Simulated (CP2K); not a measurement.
# NEXAFS of cis-1,2-difluoroethylene from linear-response TDDFT, part 2 of 3

Where do the core excitations of cis-1,2-difluoroethylene lie (C K and F K edges), and which settings decide that?

CP2K 2026.2; core excitations of cis-1,2-difluoroethylene by linear-response TDDFT with core-valence separation.

So far. Step 2 (Geometry): The optimisation converged. Bond lengths (Å): F1–C2 1.357, C2–C3 1.332, C3–F4 1.356, C–H 1.088. Step 4 (GW2X correction, C K edge): Against PBEh(45%) in aug-cc-pVTZ, the leading line moves by +5.10 eV, to 288.20 eV.

## 6. GW2X correction, F K edge

Level of this step: core excitations by linear-response TDDFT with core-valence separation, all-electron GAPW, PBEh(45%), GW2X correction of the core level (CP2K).

Changed: GW2X switched on. The orbitals of the earlier run with this functional and basis are copied in, so most of the SCF is skipped.

Contents of run.inp:

```
&GLOBAL
  PROJECT mol
  RUN_TYPE ENERGY
  PRINT_LEVEL LOW
  PREFERRED_DIAG_LIBRARY SCALAPACK
&END GLOBAL
&FORCE_EVAL
  &DFT
    BASIS_SET_FILE_NAME EMSL_BASIS_SETS
    POTENTIAL_FILE_NAME POTENTIAL
    AUTO_BASIS RI_XAS MEDIUM
    CHARGE 0
    &MGRID
      CUTOFF 300
      REL_CUTOFF 50
      NGRIDS 5
    &END MGRID
    &QS
      METHOD GAPW
    &END QS
    &POISSON
      PERIODIC NONE
      PSOLVER WAVELET
    &END POISSON
    &SCF
      SCF_GUESS RESTART
      EPS_SCF 1.0E-07
      MAX_SCF 60
    &END SCF
    &XC
      &XC_FUNCTIONAL
        &HYB_GGA_XC_PBEH
          _BETA 0.45
        &END HYB_GGA_XC_PBEH
      &END XC_FUNCTIONAL
      &HF
        FRACTION 0.45
        &MEMORY
          MAX_MEMORY 3600
        &END MEMORY
      &END HF
    &END XC
    &XAS_TDP
      &DONOR_STATES
        DEFINE_EXCITED BY_INDEX
        ATOM_LIST 1
        STATE_TYPES 1s
        N_SEARCH 4
        LOCALIZE
      &END DONOR_STATES
      TAMM_DANCOFF T
      N_EXCITED 30
      GRID F 150 200
      &KERNEL
        RI_REGION 3
        &XC_FUNCTIONAL
          &HYB_GGA_XC_PBEH
            _BETA 0.45
          &END HYB_GGA_XC_PBEH
        &END XC_FUNCTIONAL
        &EXACT_EXCHANGE
          FRACTION 0.45
        &END EXACT_EXCHANGE
      &END KERNEL
      &GW2X
      &END GW2X
    &END XAS_TDP
    &LOCALIZE
    &END LOCALIZE
  &END DFT
  &SUBSYS
    &CELL
      ABC 11 11 11
      PERIODIC NONE
    &END CELL
    &TOPOLOGY
      &CENTER_COORDINATES
      &END CENTER_COORDINATES
    &END TOPOLOGY
    &COORD
      F     1.413938    1.023688   -0.040705
      C     0.663043   -0.105254    0.002143
      C    -0.668465   -0.059872    0.004565
      F    -1.341783    1.116374   -0.036154
      H     1.234302   -1.030544    0.032817
      H    -1.301035   -0.944391    0.037334
    &END COORD
    &KIND F
      BASIS_SET aug-cc-pVTZ
      POTENTIAL ALL
    &END KIND
    &KIND C
      BASIS_SET aug-cc-pVTZ
      POTENTIAL ALL
    &END KIND
    &KIND H
      BASIS_SET aug-cc-pVTZ
      POTENTIAL ALL
    &END KIND
  &END SUBSYS
&END FORCE_EVAL
```

The run is started by

```sh
> OMP_NUM_THREADS=2 cp2k.psmp -i run.inp -o run.out
```

Numbers of over 12 decimals in the logs are rounded to 6 here.

Log:

```text
 [... SCF ...]
 Total energy:                                              -276.883127
 [...]
  # Start of calculations for donor state of type 1s for atom   1 of kind F
    The following localized MO(s) have been associated with the donor state(s)
    based on the overlap with the components of a minimal STO basis:
                                             Spin   MO index     overlap(sum)
                                                1          2          0.99911
[...]
4                        0.000046
      Final GW2X shift for this donor MO (eV):   4.305747
    Calculations done:
    First singlet XAS excitation energy (eV):                686.993674
    Ionization potentials for XPS (GW2X):                    690.335247
  !===========================================================================!
  !     End of TDDFPT driven X-rays absorption spectroscopy calculations      !
  !===========================================================================!
 ENERGY| Total FORCE_EVAL ( QS ) energy [hartree]           -275.822492
```

Elapsed: 32 s, on 2 threads of Arm Neoverse V1, shared host; peak memory 3 GiB; 58 s of CPU time.

The closing ENERGY line (-275.822 Ha) differs from the SCF total energy (-276.883 Ha); it is printed after the GW2X step and isn't used here.

Against PBEh(45%) in aug-cc-pVTZ, the leading line moves by +4.30 eV, to 686.99 eV.

| atom | GW2X shift (eV) | core ionisation energy (eV) | leading line (eV) | term value (eV) |
| --- | --- | --- | --- | --- |
| F1 | 4.31 | 690.34 | 686.99 | 3.35 |

## 7. Another functional, C K edge

Changed: functional from PBEh(45%) to BHandHLYP.

Contents of run.inp:

```
&GLOBAL
  PROJECT mol
  RUN_TYPE ENERGY
  PRINT_LEVEL LOW
  PREFERRED_DIAG_LIBRARY SCALAPACK
&END GLOBAL
&FORCE_EVAL
  &DFT
    BASIS_SET_FILE_NAME EMSL_BASIS_SETS
    POTENTIAL_FILE_NAME POTENTIAL
    AUTO_BASIS RI_XAS MEDIUM
    CHARGE 0
    &MGRID
      CUTOFF 300
      REL_CUTOFF 50
      NGRIDS 5
    &END MGRID
    &QS
      METHOD GAPW
    &END QS
    &POISSON
      PERIODIC NONE
      PSOLVER WAVELET
    &END POISSON
    &SCF
      SCF_GUESS ATOMIC
      EPS_SCF 1.0E-07
      MAX_SCF 60
    &END SCF
    &XC
      &XC_FUNCTIONAL
        &HYB_GGA_XC_BHANDHLYP
        &END HYB_GGA_XC_BHANDHLYP
      &END XC_FUNCTIONAL
      &HF
        FRACTION 0.5
        &MEMORY
          MAX_MEMORY 3600
        &END MEMORY
      &END HF
    &END XC
    &XAS_TDP
      &DONOR_STATES
        DEFINE_EXCITED BY_INDEX
        ATOM_LIST 2
        STATE_TYPES 1s
        N_SEARCH 4
        LOCALIZE
      &END DONOR_STATES
      TAMM_DANCOFF T
      N_EXCITED 30
      GRID C 150 200
      &KERNEL
        RI_REGION 3
        &XC_FUNCTIONAL
          &HYB_GGA_XC_BHANDHLYP
          &END HYB_GGA_XC_BHANDHLYP
        &END XC_FUNCTIONAL
        &EXACT_EXCHANGE
          FRACTION 0.5
        &END EXACT_EXCHANGE
      &END KERNEL
    &END XAS_TDP
    &LOCALIZE
    &END LOCALIZE
  &END DFT
  &SUBSYS
    &CELL
      ABC 11 11 11
      PERIODIC NONE
    &END CELL
    &TOPOLOGY
      &CENTER_COORDINATES
      &END CENTER_COORDINATES
    &END TOPOLOGY
    &COORD
      F     1.413938    1.023688   -0.040705
      C     0.663043   -0.105254    0.002143
      C    -0.668465   -0.059872    0.004565
      F    -1.341783    1.116374   -0.036154
      H     1.234302   -1.030544    0.032817
      H    -1.301035   -0.944391    0.037334
    &END COORD
    &KIND F
      BASIS_SET aug-cc-pVTZ
      POTENTIAL ALL
    &END KIND
    &KIND C
      BASIS_SET aug-cc-pVTZ
      POTENTIAL ALL
    &END KIND
    &KIND H
      BASIS_SET aug-cc-pVTZ
      POTENTIAL ALL
    &END KIND
  &END SUBSYS
&END FORCE_EVAL
```

Log:

```text
 [... SCF ...]
 Total energy:                                              -277.039372
 [...]
  # Start of calculations for donor state of type 1s for atom   2 of kind C
    The following localized MO(s) have been associated with the donor state(s)
    based on the overlap with the components of a minimal STO basis:
                                             Spin   MO index     overlap(sum)
                                                1          4          1.00911
    The next best overlap for spin 1 is 0.00000 for MO with index    1
    Mulliken population analysis retricted to the associated MO(s) yields:
                                                  Spin  MO index     charge
                                                     1         4      1.011
    Calculations done:
    First singlet XAS excitation energy (eV):                285.025510
  !===========================================================================!
  !     End of TDDFPT driven X-rays absorption spectroscopy calculations      !
  !===========================================================================!
 ENERGY| Total FORCE_EVAL ( QS ) energy [hartree]           -277.039372
```

Wall time 63 s (2 threads); peak memory 2.8 GiB; 1.9 min of CPU time.

Against PBEh(45%) in aug-cc-pVTZ, the leading line moves by +1.93 eV, to 285.03 eV; the strength of C2's goes from 0.0598 to 0.0641. The next line of C2 over the strength cut lies 1.89 eV higher, against 1.80.

## 8. Another functional, F K edge

Changed: functional from PBEh(45%) to PBEh(60%).

Contents of run.inp:

```
&GLOBAL
  PROJECT mol
  RUN_TYPE ENERGY
  PRINT_LEVEL LOW
  PREFERRED_DIAG_LIBRARY SCALAPACK
&END GLOBAL
&FORCE_EVAL
  &DFT
    BASIS_SET_FILE_NAME EMSL_BASIS_SETS
    POTENTIAL_FILE_NAME POTENTIAL
    AUTO_BASIS RI_XAS MEDIUM
    CHARGE 0
    &MGRID
      CUTOFF 300
      REL_CUTOFF 50
      NGRIDS 5
    &END MGRID
    &QS
      METHOD GAPW
    &END QS
    &POISSON
      PERIODIC NONE
      PSOLVER WAVELET
    &END POISSON
    &SCF
      SCF_GUESS ATOMIC
      EPS_SCF 1.0E-07
      MAX_SCF 60
    &END SCF
    &XC
      &XC_FUNCTIONAL
        &HYB_GGA_XC_PBEH
          _BETA 0.60
        &END HYB_GGA_XC_PBEH
      &END XC_FUNCTIONAL
      &HF
        FRACTION 0.6
        &MEMORY
          MAX_MEMORY 3600
        &END MEMORY
      &END HF
    &END XC
    &XAS_TDP
      &DONOR_STATES
        DEFINE_EXCITED BY_INDEX
        ATOM_LIST 1
        STATE_TYPES 1s
        N_SEARCH 4
        LOCALIZE
      &END DONOR_STATES
      TAMM_DANCOFF T
      N_EXCITED 30
      GRID F 150 200
      &KERNEL
        RI_REGION 3
        &XC_FUNCTIONAL
          &HYB_GGA_XC_PBEH
            _BETA 0.60
          &END HYB_GGA_XC_PBEH
        &END XC_FUNCTIONAL
        &EXACT_EXCHANGE
          FRACTION 0.6
        &END EXACT_EXCHANGE
      &END KERNEL
    &END XAS_TDP
    &LOCALIZE
    &END LOCALIZE
  &END DFT
  &SUBSYS
    &CELL
      ABC 11 11 11
      PERIODIC NONE
    &END CELL
    &TOPOLOGY
      &CENTER_COORDINATES
      &END CENTER_COORDINATES
    &END TOPOLOGY
    &COORD
      F     1.413938    1.023688   -0.040705
      C     0.663043   -0.105254    0.002143
      C    -0.668465   -0.059872    0.004565
      F    -1.341783    1.116374   -0.036154
      H     1.234302   -1.030544    0.032817
      H    -1.301035   -0.944391    0.037334
    &END COORD
    &KIND F
      BASIS_SET aug-cc-pVTZ
      POTENTIAL ALL
    &END KIND
    &KIND C
      BASIS_SET aug-cc-pVTZ
      POTENTIAL ALL
    &END KIND
    &KIND H
      BASIS_SET aug-cc-pVTZ
      POTENTIAL ALL
    &END KIND
  &END SUBSYS
&END FORCE_EVAL
```

Log:

```text
 [... SCF ...]
 Total energy:                                              -276.889526
 [...]
  # Start of calculations for donor state of type 1s for atom   1 of kind F
    The following localized MO(s) have been associated with the donor state(s)
    based on the overlap with the components of a minimal STO basis:
                                             Spin   MO index     overlap(sum)
                                                1          2          0.99921
    The next best overlap for spin 1 is 0.00000 for MO with index    1
    Mulliken population analysis retricted to the associated MO(s) yields:
                                                  Spin  MO index     charge
                                                     1         2      1.000
    Calculations done:
    First singlet XAS excitation energy (eV):                689.394641
  !===========================================================================!
  !     End of TDDFPT driven X-rays absorption spectroscopy calculations      !
  !===========================================================================!
 ENERGY| Total FORCE_EVAL ( QS ) energy [hartree]           -276.889526
```

Run time: 65 s. Hardware: 2 threads; peak memory 2.8 GiB.

Against PBEh(45%) in aug-cc-pVTZ, the leading line moves by +6.70 eV, to 689.39 eV; the strength of F1's goes from 0.0275 to 0.0392. The next line of F1 over the strength cut lies 1.38 eV higher, against 0.42.

## 9. GW2X on another functional, C K edge

Changed: functional from PBEh(45%) to BHandHLYP and GW2X switched on. The orbitals of the earlier run with this functional and basis are copied in, so most of the SCF is skipped.

Contents of run.inp:

```
&GLOBAL
  PROJECT mol
  RUN_TYPE ENERGY
  PRINT_LEVEL LOW
  PREFERRED_DIAG_LIBRARY SCALAPACK
&END GLOBAL
&FORCE_EVAL
  &DFT
    BASIS_SET_FILE_NAME EMSL_BASIS_SETS
    POTENTIAL_FILE_NAME POTENTIAL
    AUTO_BASIS RI_XAS MEDIUM
    CHARGE 0
    &MGRID
      CUTOFF 300
      REL_CUTOFF 50
      NGRIDS 5
    &END MGRID
    &QS
      METHOD GAPW
    &END QS
    &POISSON
      PERIODIC NONE
      PSOLVER WAVELET
    &END POISSON
    &SCF
      SCF_GUESS RESTART
      EPS_SCF 1.0E-07
      MAX_SCF 60
    &END SCF
    &XC
      &XC_FUNCTIONAL
        &HYB_GGA_XC_BHANDHLYP
        &END HYB_GGA_XC_BHANDHLYP
      &END XC_FUNCTIONAL
      &HF
        FRACTION 0.5
        &MEMORY
          MAX_MEMORY 3600
        &END MEMORY
      &END HF
    &END XC
    &XAS_TDP
      &DONOR_STATES
        DEFINE_EXCITED BY_INDEX
        ATOM_LIST 2
        STATE_TYPES 1s
        N_SEARCH 4
        LOCALIZE
      &END DONOR_STATES
      TAMM_DANCOFF T
      N_EXCITED 30
      GRID C 150 200
      &KERNEL
        RI_REGION 3
        &XC_FUNCTIONAL
          &HYB_GGA_XC_BHANDHLYP
          &END HYB_GGA_XC_BHANDHLYP
        &END XC_FUNCTIONAL
        &EXACT_EXCHANGE
          FRACTION 0.5
        &END EXACT_EXCHANGE
      &END KERNEL
      &GW2X
      &END GW2X
    &END XAS_TDP
    &LOCALIZE
    &END LOCALIZE
  &END DFT
  &SUBSYS
    &CELL
      ABC 11 11 11
      PERIODIC NONE
    &END CELL
    &TOPOLOGY
      &CENTER_COORDINATES
      &END CENTER_COORDINATES
    &END TOPOLOGY
    &COORD
      F     1.413938    1.023688   -0.040705
      C     0.663043   -0.105254    0.002143
      C    -0.668465   -0.059872    0.004565
      F    -1.341783    1.116374   -0.036154
      H     1.234302   -1.030544    0.032817
      H    -1.301035   -0.944391    0.037334
    &END COORD
    &KIND F
      BASIS_SET aug-cc-pVTZ
      POTENTIAL ALL
    &END KIND
    &KIND C
      BASIS_SET aug-cc-pVTZ
      POTENTIAL ALL
    &END KIND
    &KIND H
      BASIS_SET aug-cc-pVTZ
      POTENTIAL ALL
    &END KIND
  &END SUBSYS
&END FORCE_EVAL
```

Log:

```text
 [... SCF ...]
 Total energy:                                              -277.039372
 [...]
  # Start of calculations for donor state of type 1s for atom   2 of kind C
    The following localized MO(s) have been associated with the donor state(s)
    based on the overlap with the components of a minimal STO basis:
                                             Spin   MO index     overlap(sum)
                                                1          4          1.00911
[...]
5                        0.004928
      Final GW2X shift for this donor MO (eV):   2.641010
    Calculations done:
    First singlet XAS excitation energy (eV):                287.666521
    Ionization potentials for XPS (GW2X):                    293.590050
  !===========================================================================!
  !     End of TDDFPT driven X-rays absorption spectroscopy calculations      !
  !===========================================================================!
 ENERGY| Total FORCE_EVAL ( QS ) energy [hartree]           -275.821585
```

Run time: 32 s. Hardware: 2 threads; peak memory 3.1 GiB; 58 s of CPU time.

The closing ENERGY line (-275.822 Ha) differs from the SCF total energy (-277.039 Ha); it is printed after the GW2X step and isn't used here.

Against PBEh(45%) in aug-cc-pVTZ, the leading line moves by +4.57 eV, to 287.67 eV. The next line of C2 over the strength cut lies 1.89 eV higher, against 1.80.

| atom | GW2X shift (eV) | core ionisation energy (eV) | leading line (eV) | term value (eV) |
| --- | --- | --- | --- | --- |
| C2 | 2.64 | 293.59 | 287.67 | 5.92 |

[end of part 2 of 3]

[Banner, clock and machine lines of the logs are left out without a mark of their own.]

[Logs are printed without paths, hosts, clocks, repeated set-up lines and the standing remarks that a program may print on its own settings, such as how far it seeks lower states.]

[Hosts, paths, dates, database ids (printed as entryN), source tags and the programs' standing remarks are cut or masked in the printed files.]
